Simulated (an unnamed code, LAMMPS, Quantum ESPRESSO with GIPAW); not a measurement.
# Melt-quench, DFT and GIPAW on a model amorphous silica with Si-H groups

Aim: build a small model, relax it by DFT, and compute the NMR parameters of every atom, sorted by its surroundings. The system is an amorphous silica with Si-H groups of 47 atoms, Si15H4O28.

**1. A classical quench**

A disordered network takes many picoseconds of dynamics to form, which is cheap only with a classical potential.

14 SiO2 and 1 SiF4 are placed at random in a cube, melted at 3000 K and cooled at 20 K/ps under a pair potential with partial charges, then annealed from 600 K and put through a short minimisation. The parameters are a working set for making starting structures, not a validated force field for this composition.

glass.data

```
glass

47 atoms
3 atom types

0 8.9001 xlo xhi
0 8.9001 ylo yhi
0 8.9001 zlo zhi

Masses

1 28.085 # Si
2 18.998 # F
3 15.999 # O

Atoms # charge

1 1 2.4000 0.4996 5.3886 8.2298
2 1 2.4000 3.4330 3.0594 4.0199
3 1 2.4000 7.6041 8.2814 0.2125
4 1 2.4000 7.4299 5.3146 5.6078
5 1 2.4000 6.0917 6.1642 2.4763
6 1 2.4000 8.6738 4.1900 3.0746
7 1 2.4000 6.2170 0.2685 4.6044
8 1 2.4000 5.9570 7.6630 0.2291
9 1 2.4000 2.7657 2.1335 1.4471
10 1 2.4000 5.7249 7.8037 6.1658
11 1 2.4000 2.8867 1.6073 6.7768
12 1 2.4000 2.3928 5.6617 1.0238
13 1 2.4000 1.6820 5.9978 4.6915
14 1 2.4000 0.6435 7.6398 7.2156
15 1 2.4000 0.0297 3.7715 0.1674
16 2 -0.6000 3.4276 7.2762 6.7251
17 2 -0.6000 8.1577 8.6545 4.1045
18 2 -0.6000 7.6261 5.4850 3.7185
19 2 -0.6000 5.3437 0.8561 1.1998
20 3 -1.2000 8.0831 1.5220 4.3866
21 3 -1.2000 5.8563 5.5966 4.3820
22 3 -1.2000 6.4648 3.8184 2.8906
23 3 -1.2000 3.5229 3.8053 1.1210
24 3 -1.2000 3.4356 5.4469 7.1416
[... 20 lines left out ...]
45 3 -1.2000 8.3903 4.0369 7.0395
46 3 -1.2000 7.3355 6.4397 0.7629
47 3 -1.2000 6.7925 3.2298 1.1418
```

in.glass

```
units metal
atom_style charge
boundary p p p
read_data glass.data
pair_style hybrid/overlay coul/dsf 0.25 8.0 pedone 5.5
pair_coeff * * coul/dsf
pair_coeff 1 1 pedone 0 1 1 20 # Si-Si
pair_coeff 1 2 pedone 0.272443 2.0067 2.02 1 # Si-F
pair_coeff 1 3 pedone 0.340554 2.0067 2.1 1 # Si-O
pair_coeff 2 2 pedone 0.042395 1.379316 3.404836 22 # F-F
pair_coeff 2 3 pedone 0.042395 1.379316 3.51014 22 # F-O
pair_coeff 3 3 pedone 0.042395 1.379316 3.618701 22 # O-O
neigh_modify every 1 delay 0 check yes one 4000
minimize 1e-6 1e-6 300 3000
reset_timestep 0
timestep 0.001
velocity all create 3000 5399 mom yes rot yes
thermo_style custom step temp pe press vol density
thermo 5000
fix 1 all nvt temp 3000 3000 0.1
run 20000
unfix 1
timestep 0.002
thermo 5625
dump 1 all custom 13500 quench.dump id type xs ys zs
dump_modify 1 sort id
fix 2 all nvt temp 3000 300 0.1
run 67500
unfix 2
undump 1
thermo 2500
fix 3 all npt temp 600 300 0.1 iso 1.0 1.0 1.0
run 15000
unfix 3
fix 4 all box/relax iso 0.0
minimize 1e-10 1e-8 2000 20000
write_dump all custom final.dump id type xs ys zs modify sort id
```

The run is started by

```
$ lmp -in in.glass -log none -nocite
```

Numbers of over 12 decimals in the logs are rounded to 6 here.

The log of the run:

```text
LAMMPS
  orthogonal box = (0 0 0) to (8.9001 8.9001 8.9001)
  47 atoms
   Step          Temp          E_pair         E_mol          TotEng         Press
         0   0             -376.94468      0             -376.94468      113204.22
       119   0             -781.66916      0             -781.66916     -22810.563
119 steps with 47 atoms
Minimization stats:
  Stopping criterion = linesearch alpha is zero
  Energy initial, next-to-last, final =
     -376.944677992189  -781.669159398922  -781.669159398922
   Step          Temp          PotEng         Press          Volume        Density
         0   3000          -781.66916      4215.2121      704.99276      2.2264146
      5000   2892.742      -765.21858      31056.369      704.99276      2.2264146
     10000   2811.68       -762.71563      22530.791      704.99276      2.2264146
     15000   3366.3926     -765.56466     -40408.135      704.99276      2.2264146
     20000   3094.9958     -766.67815      21335.079      704.99276      2.2264146
20000 steps with 47 atoms
   Step          Temp          PotEng         Press          Volume        Density
     20000   3094.9958     -766.67815      21335.079      704.99276      2.2264146
     22500   2444.0447     -769.26852     -10794.642      704.99276      2.2264146
     28125   2930.7621     -763.01427      11649.567      704.99276      2.2264146
     33750   3161.6694     -768.81074      4997.4195      704.99276      2.2264146
     39375   2694.5444     -772.90346      6999.0165      704.99276      2.2264146
     45000   2029.9841     -773.78757      5045.8961      704.99276      2.2264146
     50625   1572.8711     -775.89672     -13859.188      704.99276      2.2264146
     56250   1523.222      -777.49968     -28078.91       704.99276      2.2264146
     61875   1717.7597     -779.56726      33578.94       704.99276      2.2264146
     67500   951.37224     -779.5913      -36964.591      704.99276      2.2264146
     73125   801.1593      -782.25337     -23173.785      704.99276      2.2264146
     78750   709.70387     -783.0833      -28504.365      704.99276      2.2264146
     84375   395.4564      -784.78727     -17755.14       704.99276      2.2264146
     87500   276.82152     -785.53388     -25206.803      704.99276      2.2264146
67500 steps with 47 atoms
   Step          Temp          PotEng         Press          Volume        Density
     87500   276.82152     -785.53388     -25206.803      704.99276      2.2264146
     90000   663.34975     -784.06396     -3127.2817      669.31391      2.3450971
     92500   579.87835     -784.50236      15301.451      665.83269      2.3573582
     95000   454.12827     -785.14317     -15185.759      676.84402      2.3190072
     97500   391.50488     -785.12029     -9123.1616      668.20191      2.3489998
    100000   315.05409     -786.04758      14071.779      652.91557      2.4039956
    102500   277.13125     -786.12222      16919.519      665.25714      2.3593977
15000 steps with 47 atoms
WARNING: Energy due to 1 extra global DOFs will be included in minimizer energies
   Step          Temp          PotEng         Press          Volume        Density
    102500   277.13125     -786.12222      16919.519      665.25714      2.3593977
    102514   277.13125     -786.13318      14531.187      666.23363      2.3559395
14 steps with 47 atoms
Minimization stats:
  Stopping criterion = energy tolerance
  Energy initial, next-to-last, final =
     -786.122220477732  -786.133176849662  -786.133176882585
```

After the quench: F replaced by H on its Si.

**2. Relaxation by DFT**

Shieldings move by ppm for hundredths of an ångström, so the atoms must first be relaxed by DFT. Cell and atoms are free. D3 dispersion is added for the weak contacts.

This step: DFT, PBE-D3(BJ), plane waves, PAW, scalar-relativistic, relaxation; PAW set soft_1 (unnamed code).

input.yaml

```yaml
crystal:
  lattice:
    - [8.7339127595, 0.0, 0.0]
    - [0.0, 8.7339127595, 0.0]
    - [0.0, 0.0, 8.7339127595]
  atoms:
    - { symbol: Si, position: [0.204598, 0.838055, 0.728049] }
    - { symbol: Si, position: [0.373156, 0.18218, 0.225506] }
    - { symbol: Si, position: [0.94083, 0.96827, 0.880302] }
    - { symbol: Si, position: [0.741602, 0.665874, 0.878999] }
    - { symbol: Si, position: [0.418244, 0.486452, 0.395538] }
    - { symbol: Si, position: [0.77016, 0.414489, 0.372404] }
    - { symbol: Si, position: [0.599009, 0.95348, 0.404305] }
    - { symbol: Si, position: [0.538533, 0.838374, 0.085547] }
    - { symbol: Si, position: [0.026895, 0.137944, 0.163128] }
    - { symbol: Si, position: [0.497694, 0.681911, 0.644757] }
    - { symbol: Si, position: [0.510919, 0.15322, 0.9078] }
    - { symbol: Si, position: [0.231356, 0.721128, 0.196857] }
    - { symbol: Si, position: [0.054007, 0.93203, 0.430341] }
    - { symbol: Si, position: [0.759036, 0.180375, 0.639511] }
    - { symbol: Si, position: [0.96896, 0.497124, 0.09717] }
    - { symbol: H, position: [0.367306, 0.130755, 0.820706] }
    - { symbol: H, position: [0.905261, 0.858349, 0.464404] }
    - { symbol: H, position: [0.738941, 0.277836, 0.277187] }
    - { symbol: H, position: [0.12329, 0.693851, 0.691866] }
    - { symbol: O, position: [0.686623, 0.062192, 0.516888] }
    - { symbol: O, position: [0.410666, 0.533598, 0.568126] }
    - { symbol: O, position: [0.607332, 0.47601, 0.371396] }
    - { symbol: O, position: [0.469674, 0.236669, 0.060751] }
    - { symbol: O, position: [0.373359, 0.782673, 0.743724] }
    - { symbol: O, position: [0.847924, 0.548116, 0.967359] }
    - { symbol: O, position: [0.008512, 0.095906, 0.347374] }
    - { symbol: O, position: [0.00736, 0.315056, 0.101077] }
    - { symbol: O, position: [0.462588, 0.060286, 0.329053] }
    - { symbol: O, position: [0.80371, 0.319765, 0.530404] }
    - { symbol: O, position: [0.647159, 0.622513, 0.722584] }
    - { symbol: O, position: [0.642169, 0.869606, 0.234502] }
    - { symbol: O, position: [0.330539, 0.61351, 0.305236] }
    - { symbol: O, position: [0.361216, 0.815122, 0.117534] }
    - { symbol: O, position: [0.102856, 0.903778, 0.855363] }
    - { symbol: O, position: [0.359441, 0.332414, 0.331416] }
    - { symbol: O, position: [0.833521, 0.820487, 0.857771] }
    - { symbol: O, position: [0.124875, 0.835243, 0.288224] }
    - { symbol: O, position: [0.537001, 0.812418, 0.510746] }
    - { symbol: O, position: [0.896242, 0.090442, 0.740797] }
    - { symbol: O, position: [0.214283, 0.124542, 0.162908] }
    - { symbol: O, position: [0.635693, 0.213724, 0.777302] }
    - { symbol: O, position: [0.153566, 0.921442, 0.56548] }
    - { symbol: O, position: [0.888304, 0.50018, 0.270268] }
    - { symbol: O, position: [0.940701, 0.035981, 0.04533] }
    - { symbol: O, position: [0.554929, 0.991715, 0.972848] }
    - { symbol: O, position: [0.600861, 0.69881, 0.989112] }
    - { symbol: O, position: [0.116355, 0.609076, 0.095932] }
  symmetry: { detect: false }
kpoints:
  mp_grid: { grid: [2, 2, 2] }
scf:
  occupations: { method: fermi_dirac, width: 0.05 }
hamiltonian:
  xc: pbe
  dispersion: d3bj
  pseudopotentials: { kind: paw, paw: { folder: soft_1 } }
output:
  forces: true
  stress: true
relax:
  f_tol: 0.04
  max_steps: 150
  escape_saddle: false
  cell: { stress_tol: 0.4, fix: [] }
```

The run is started by

```
$ dft run input.yaml --threads 5 --pin off --max-ram 12800MiB --backend cpu --events-out ev --progress --plain --runs-dir out
```

The log of the run:

```text
Engine: dft, x86_64-unknown-linux-gnu
Pseudopotentials: kind: paw
Pseudopotential: Si, paw, valence charge 4, recommended cutoff 420 eV (normal), soft_1/Si.paw
Pseudopotential: H, paw, valence charge 1, recommended cutoff 420 eV (normal), soft_1/H.paw
Pseudopotential: O, paw, valence charge 6, recommended cutoff 420 eV (normal), soft_1/O.paw
Functional definition: PBE
  parameter kappa = 0.804
  parameter beta = 0.066725
  exchange = pbe_x(kappa = kappa, mu = beta*pi^2/3)
  correlation = pbe_c(beta = beta)
Crystal: 47 atoms, lattice volume = 666.234 Å³
Basis set: ecut = 420 eV, 13133 PW (Γ), exchange–correlation on 120×120×120 points (8 copies of the dense FFT grid, shifted against one another)
Bands: 163, of which v1, the nominal top of the filled ones, is band 116 counted from 1 (115 counted from 0)
Symmetry: 1 space group operations
k-points: 8
Non-local potential: Si, projectors of the file, l = 0: 2, l = 1: 2, l = 2: 1
Non-local potential: H, projectors of the file, l = 0: 2, l = 1: 1
Non-local potential: O, projectors of the file, l = 0: 2, l = 1: 2, l = 2: 1
PAW form: soft (Blöchl's): semilocal exchange-correlation on the pseudo side does not see the compensation charge
PAW one-centre angular grid: Si, 110 points (default); XC on 64 Gauss nodes
PAW one-centre angular grid: H, 110 points (default); XC on 64 Gauss nodes
PAW one-centre angular grid: O, 110 points (default); XC on 64 Gauss nodes
Initial density: superposition of atomic densities (chi_scale 0.1, normalization cell, long waves kept (reshape's long-wave potential 0.25 eV rms))
Initial wavefunctions: pseudopotential atomic-orbital guess
Functional: x = pbe(κ = 0.804, μ = 0.219515), c = pbe(β = 0.066725)
SCF iter   1: F=—  HF=-25560.846368 eV  |F-HF|=—  |Δ(HF+E_count)|=         —  Δρ=1.25e-1  dr2=9.42e1  ethr=3.10e-3  ⟨swp⟩=6.0  Hψ=5993  notcnv=0  defer=222
preconditioner: auto → Resta (q_TF=auto, 2.288 Å⁻¹)  ε∞=2.5  [insulator: Δε(μ)=7.127 eV  Ē_g=17.608 eV  σ=0.050 eV  W_gap=1.00  n_scr=146 (ndim 8)  ℏωp=21.9 eV  f_vac=0.134  D(μ)=0.00/eV (n_scr^D=0)  ε∞_Penn≈2.5]
SCF iter   2: F=—  HF=-25534.401851 eV  |F-HF|=—  |Δ(HF+E_count)|=    2.64e1  Δρ=4.35e-2  dr2=7.27e0  ethr=3.10e-3  ⟨swp⟩=3.5  Hψ=3226  notcnv=0  defer=332
SCF iter   3: F=—  HF=-25533.054055 eV  |F-HF|=—  |Δ(HF+E_count)|=    1.35e0  Δρ=1.96e-2  dr2=1.96e0  ethr=3.10e-3  ⟨swp⟩=2.4  Hψ=1074  notcnv=0  defer=332
SCF iter   4: F=—  HF=-25532.880787 eV  |F-HF|=—  |Δ(HF+E_count)|=   1.73e-1  Δρ=3.63e-3  dr2=6.76e-2  ethr=8.43e-4  ⟨swp⟩=3.1  Hψ=2058  notcnv=0  defer=332
SCF iter   5: F=—  HF=-25532.897396 eV  |F-HF|=—  |Δ(HF+E_count)|=   1.66e-2  Δρ=2.11e-3  dr2=2.36e-2  ethr=2.91e-5  ⟨swp⟩=2.0  Hψ=1944  notcnv=0  defer=332
SCF iter   6: F=—  HF=-25532.899082 eV  |F-HF|=—  |Δ(HF+E_count)|=   1.69e-3  Δρ=3.06e-4  dr2=7.33e-4  ethr=1.02e-5  ⟨swp⟩=2.0  Hψ=1774  notcnv=0  defer=332
SCF iter   7: F=—  HF=-25532.899602 eV  |F-HF|=—  |Δ(HF+E_count)|=   5.20e-4  Δρ=1.71e-4  dr2=1.67e-4  ethr=3.16e-7  ⟨swp⟩=2.0  Hψ=1840  notcnv=0  defer=332
SCF iter   8: F=—  HF=-25532.899626 eV  |F-HF|=—  |Δ(HF+E_count)|=   2.41e-5  Δρ=7.95e-5  dr2=3.49e-5  ethr=7.22e-8  ⟨swp⟩=2.0  Hψ=1860  notcnv=0  defer=332
SCF iter   9: F=—  HF=-25532.899203 eV  |F-HF|=—  |Δ(HF+E_count)|=   4.23e-4  Δρ=1.47e-5  dr2=1.93e-6  ethr=1.50e-8  ⟨swp⟩=2.0  Hψ=1995  notcnv=0  defer=332
SCF iter  10: F=—  HF=-25532.899202 eV  |F-HF|=—  |Δ(HF+E_count)|=   9.55e-7  Δρ=7.92e-6  dr2=3.44e-7  ethr=8.33e-10  ⟨swp⟩=2.0  Hψ=1860  notcnv=0  defer=332
SCF iter  11: F=-25532.899201 eV  HF=-25532.899201 eV  |F-HF|=1.89e-8  |Δ(HF+E_count)|=   1.45e-7  Δρ=2.50e-6  dr2=3.70e-8  ethr=4.31e-11  ⟨swp⟩=5.0  Hψ=4761  notcnv=0
SCF 1 converged in 11 iterations: F = -25532.899201 eV  dr2 = 3.70e-8
[... from here on, the SCF cycles and remarks between the steps are left out, and one step in 2 is shown ...]
[...]
E_xc         = -2904.399881
  E_vxc        = -3343.414968  (∫ρ·V_xc dr)
  E_paw        = -12262.135217  (= ΣΔE_a)
  E_vpaw       = -1278.460457  (= ΣTr[D̂ρ^β])
  E_aug_tail   = 0.019118  (compensation charges beyond the density's cutoff)
  E_ewald      = -6952.840633
  E_disp       = -5.683178  (pairwise vdW)
  E_smearing   = -0.000000  (= −TS)
  E_closure    = 0.000000  (closes the sum)
  Σ components = -25539.682236   (vs F -25539.682236, Δ=0.00e0)
--- Forces (eV/Å), atoms counted from 1 ---
  atom   1  Si    -0.00066767    -0.00018816     0.00246451
  atom   2  Si    -0.00118580    -0.00317972    -0.00455484
  atom   3  Si     0.00797547     0.00218367     0.00641131
  atom   4  Si    -0.00972645    -0.00210131     0.00830657
  atom   5  Si    -0.00124756     0.00237013    -0.00144859
  atom   6  Si    -0.00095711    -0.00090854     0.00660797
  atom   7  Si    -0.00438772    -0.00936227    -0.00156735
  atom   8  Si    -0.00774105    -0.00700458    -0.00119884
  atom   9  Si    -0.00858490    -0.00586365    -0.00306052
  atom  10  Si    -0.00016019    -0.00111024     0.00272079
  atom  11  Si     0.00467648     0.00317235     0.00394231
  atom  12  Si    -0.00913716     0.00197137    -0.00022925
  atom  13  Si    -0.00858897    -0.00721836     0.00483222
  atom  14  Si    -0.00072954     0.00248686     0.00178983
[...]
atom  43  O     -0.00146941     0.00478605     0.01174512
  atom  44  O     -0.00124433     0.00225487    -0.00187996
  atom  45  O      0.00330805     0.00440846     0.00250689
  atom  46  O      0.00493523    -0.00439517    -0.00354543
  atom  47  O      0.00150271    -0.00086501     0.00337947
  max |Σ_I F_I| component: 2.67e-5 eV/Å
--- Stress (GPa, compression-positive) ---
        0.033208      -0.039756      -0.026405
       -0.039761       0.027281       0.018691
       -0.026416       0.018692       0.040273
  P = ⅓ Tr σ = 0.0336 GPa (0.336 kbar)
--- Relaxed structure (12 steps of the walk, 11 accepted, 2 SCFs on fresh bases) ---
  F+E_penalty+E_count = -25539.68223633 eV   max|allowed force component| = 1.688e-2 eV/Å   (the final SCF, on the basis selected at the relaxed cell)
  cell:  # Å, volume = 653.1788 Å³
    - [8.740072, -0.423961, -0.245720]
    - [-0.423961, 8.794533, 0.420511]
    - [-0.245720, 0.420511, 8.543611]
  atoms:
    - { symbol: Si, position: [0.154616, 0.781744, 0.713851] }
    - { symbol: Si, position: [0.391184, 0.199366, 0.213068] }
    - { symbol: Si, position: [0.954432, 0.972761, 0.854255] }
    - { symbol: Si, position: [0.732349, 0.675143, 0.913558] }
    - { symbol: Si, position: [0.441401, 0.496981, 0.398421] }
    - { symbol: Si, position: [0.765843, 0.423369, 0.367569] }
    - { symbol: Si, position: [0.558497, 0.961324, 0.426176] }
    - { symbol: Si, position: [0.562222, 0.856439, 0.103486] }
    - { symbol: Si, position: [0.045833, 0.147526, 0.145699] }
    - { symbol: Si, position: [0.459911, 0.664598, 0.667464] }
    - { symbol: Si, position: [0.534147, 0.155229, 0.908758] }
    - { symbol: Si, position: [0.241001, 0.717671, 0.176306] }
    - { symbol: Si, position: [0.042090, 0.890524, 0.384435] }
    - { symbol: Si, position: [0.764573, 0.192808, 0.646832] }
    - { symbol: Si, position: [0.969550, 0.495491, 0.108372] }
    - { symbol: H, position: [0.382713, 0.139792, 0.824223] }
    - { symbol: H, position: [0.892000, 0.807344, 0.418956] }
    - { symbol: H, position: [0.711736, 0.296276, 0.272794] }
    - { symbol: H, position: [0.034073, 0.652522, 0.715520] }
    - { symbol: O, position: [0.668817, 0.077461, 0.529009] }
    - { symbol: O, position: [0.408084, 0.506356, 0.583029] }
    - { symbol: O, position: [0.626591, 0.532813, 0.380260] }
    - { symbol: O, position: [0.516527, 0.235998, 0.074114] }
    - { symbol: O, position: [0.320024, 0.714110, 0.762995] }
    - { symbol: O, position: [0.845758, 0.542059, 0.966352] }
    - { symbol: O, position: [0.018121, 0.071030, 0.325131] }
    - { symbol: O, position: [-0.018548, 0.313579, 0.110527] }
    - { symbol: O, position: [0.416917, 0.052354, 0.341226] }
    - { symbol: O, position: [0.822087, 0.351748, 0.543378] }
    - { symbol: O, position: [0.603414, 0.617935, 0.784185] }
    - { symbol: O, position: [0.634964, 0.903502, 0.274791] }
    - { symbol: O, position: [0.338021, 0.625228, 0.313233] }
    - { symbol: O, position: [0.374441, 0.825447, 0.083488] }
[...]
- { symbol: O, position: [0.909577, 0.525586, 0.280411] }
    - { symbol: O, position: [0.954535, 0.034600, 0.025887] }
    - { symbol: O, position: [0.602321, 0.991195, 0.964523] }
    - { symbol: O, position: [0.647117, 0.708411, 1.069060] }
    - { symbol: O, position: [0.134652, 0.594580, 0.074767] }
[key lines of the parts left out:]
SCF converged after 4 iterations
Free energy (F): -25539.682236 eV
Fermi energy:    4.198985 eV
```

It took 5.5 min on 5 threads; peak memory 2.9 GiB; 11 min of CPU time.

Relaxation path:

```csv
step,energy less that of the first step (eV),largest force component (eV/Å),pressure (GPa),volume (Å³)
1,0.0000,5.7286,6.29,666.23
2,-3.2322,3.5372,2.83,676.79
3,-5.6100,1.0079,-0.13,678.85
4,-6.2558,0.4516,0.03,666.76
5,-6.5580,0.1378,-0.07,659.19
6,-6.6504,0.1581,0.09,651.23
7,-6.6879,0.0989,-0.04,653.55
8,-6.6980,0.0634,0.02,652.78
9,-6.6984,0.1298,-0.17,651.98
10,-6.7011,0.0204,0.00,652.13
11*,-6.7633,0.0210,0.12,652.13
12,-6.7764,0.0726,0.02,652.63
13,-6.7795,0.0170,0.02,653.18
14*,-6.7830,0.0169,0.03,653.18
```

Relaxation steps marked * repeat the geometry before them on a plane-wave basis chosen anew for their cell, so energy and pressure can jump there. Relaxation step 9 was tried and not accepted.

```csv
cell as run,before,after,change
a (Å),8.734,8.754,+0.2 %
b (Å),8.734,8.815,+0.9 %
c (Å),8.734,8.557,-2.0 %
α (°),90.00,84.37,-6.3 %
β (°),90.00,93.39,+3.8 %
γ (°),90.00,95.61,+6.2 %
volume (Å³/atom),14.18,13.90,-2.0 %
```

The atoms that moved most (Å, as changes of fractional coordinates times the final cell):

```csv
atom,dx,dy,dz,length
H19,-0.768,-0.316,0.207,0.856
O46,0.381,0.098,0.676,0.782
O24,-0.442,-0.572,0.149,0.738
O30,-0.396,0.004,0.535,0.665
Si1,-0.409,-0.480,-0.133,0.645
H17,-0.083,-0.462,-0.406,0.621
Si13,-0.075,-0.379,-0.407,0.561
O40,0.117,0.356,-0.388,0.539
```

(Part 1 of 3 ends here.)

[Banner, clock, file and message-heading lines were taken out of the pw.x and gipaw.x logs.]

[Logs are printed without paths, hosts, clocks, repeated set-up lines and the standing remarks that a program may print on its own settings, such as how far it seeks lower states.]

[Hosts, paths, dates, database ids (printed as entryN), source tags and the programs' standing remarks are cut or masked in the printed files.]

[Where a shifted k mesh is named, it is that of the shielding runs; field gradients and relaxations by the unnamed code can have run on the unshifted mesh.]

[This study's Quantum ESPRESSO runs used a patched development version (8.0dev).]
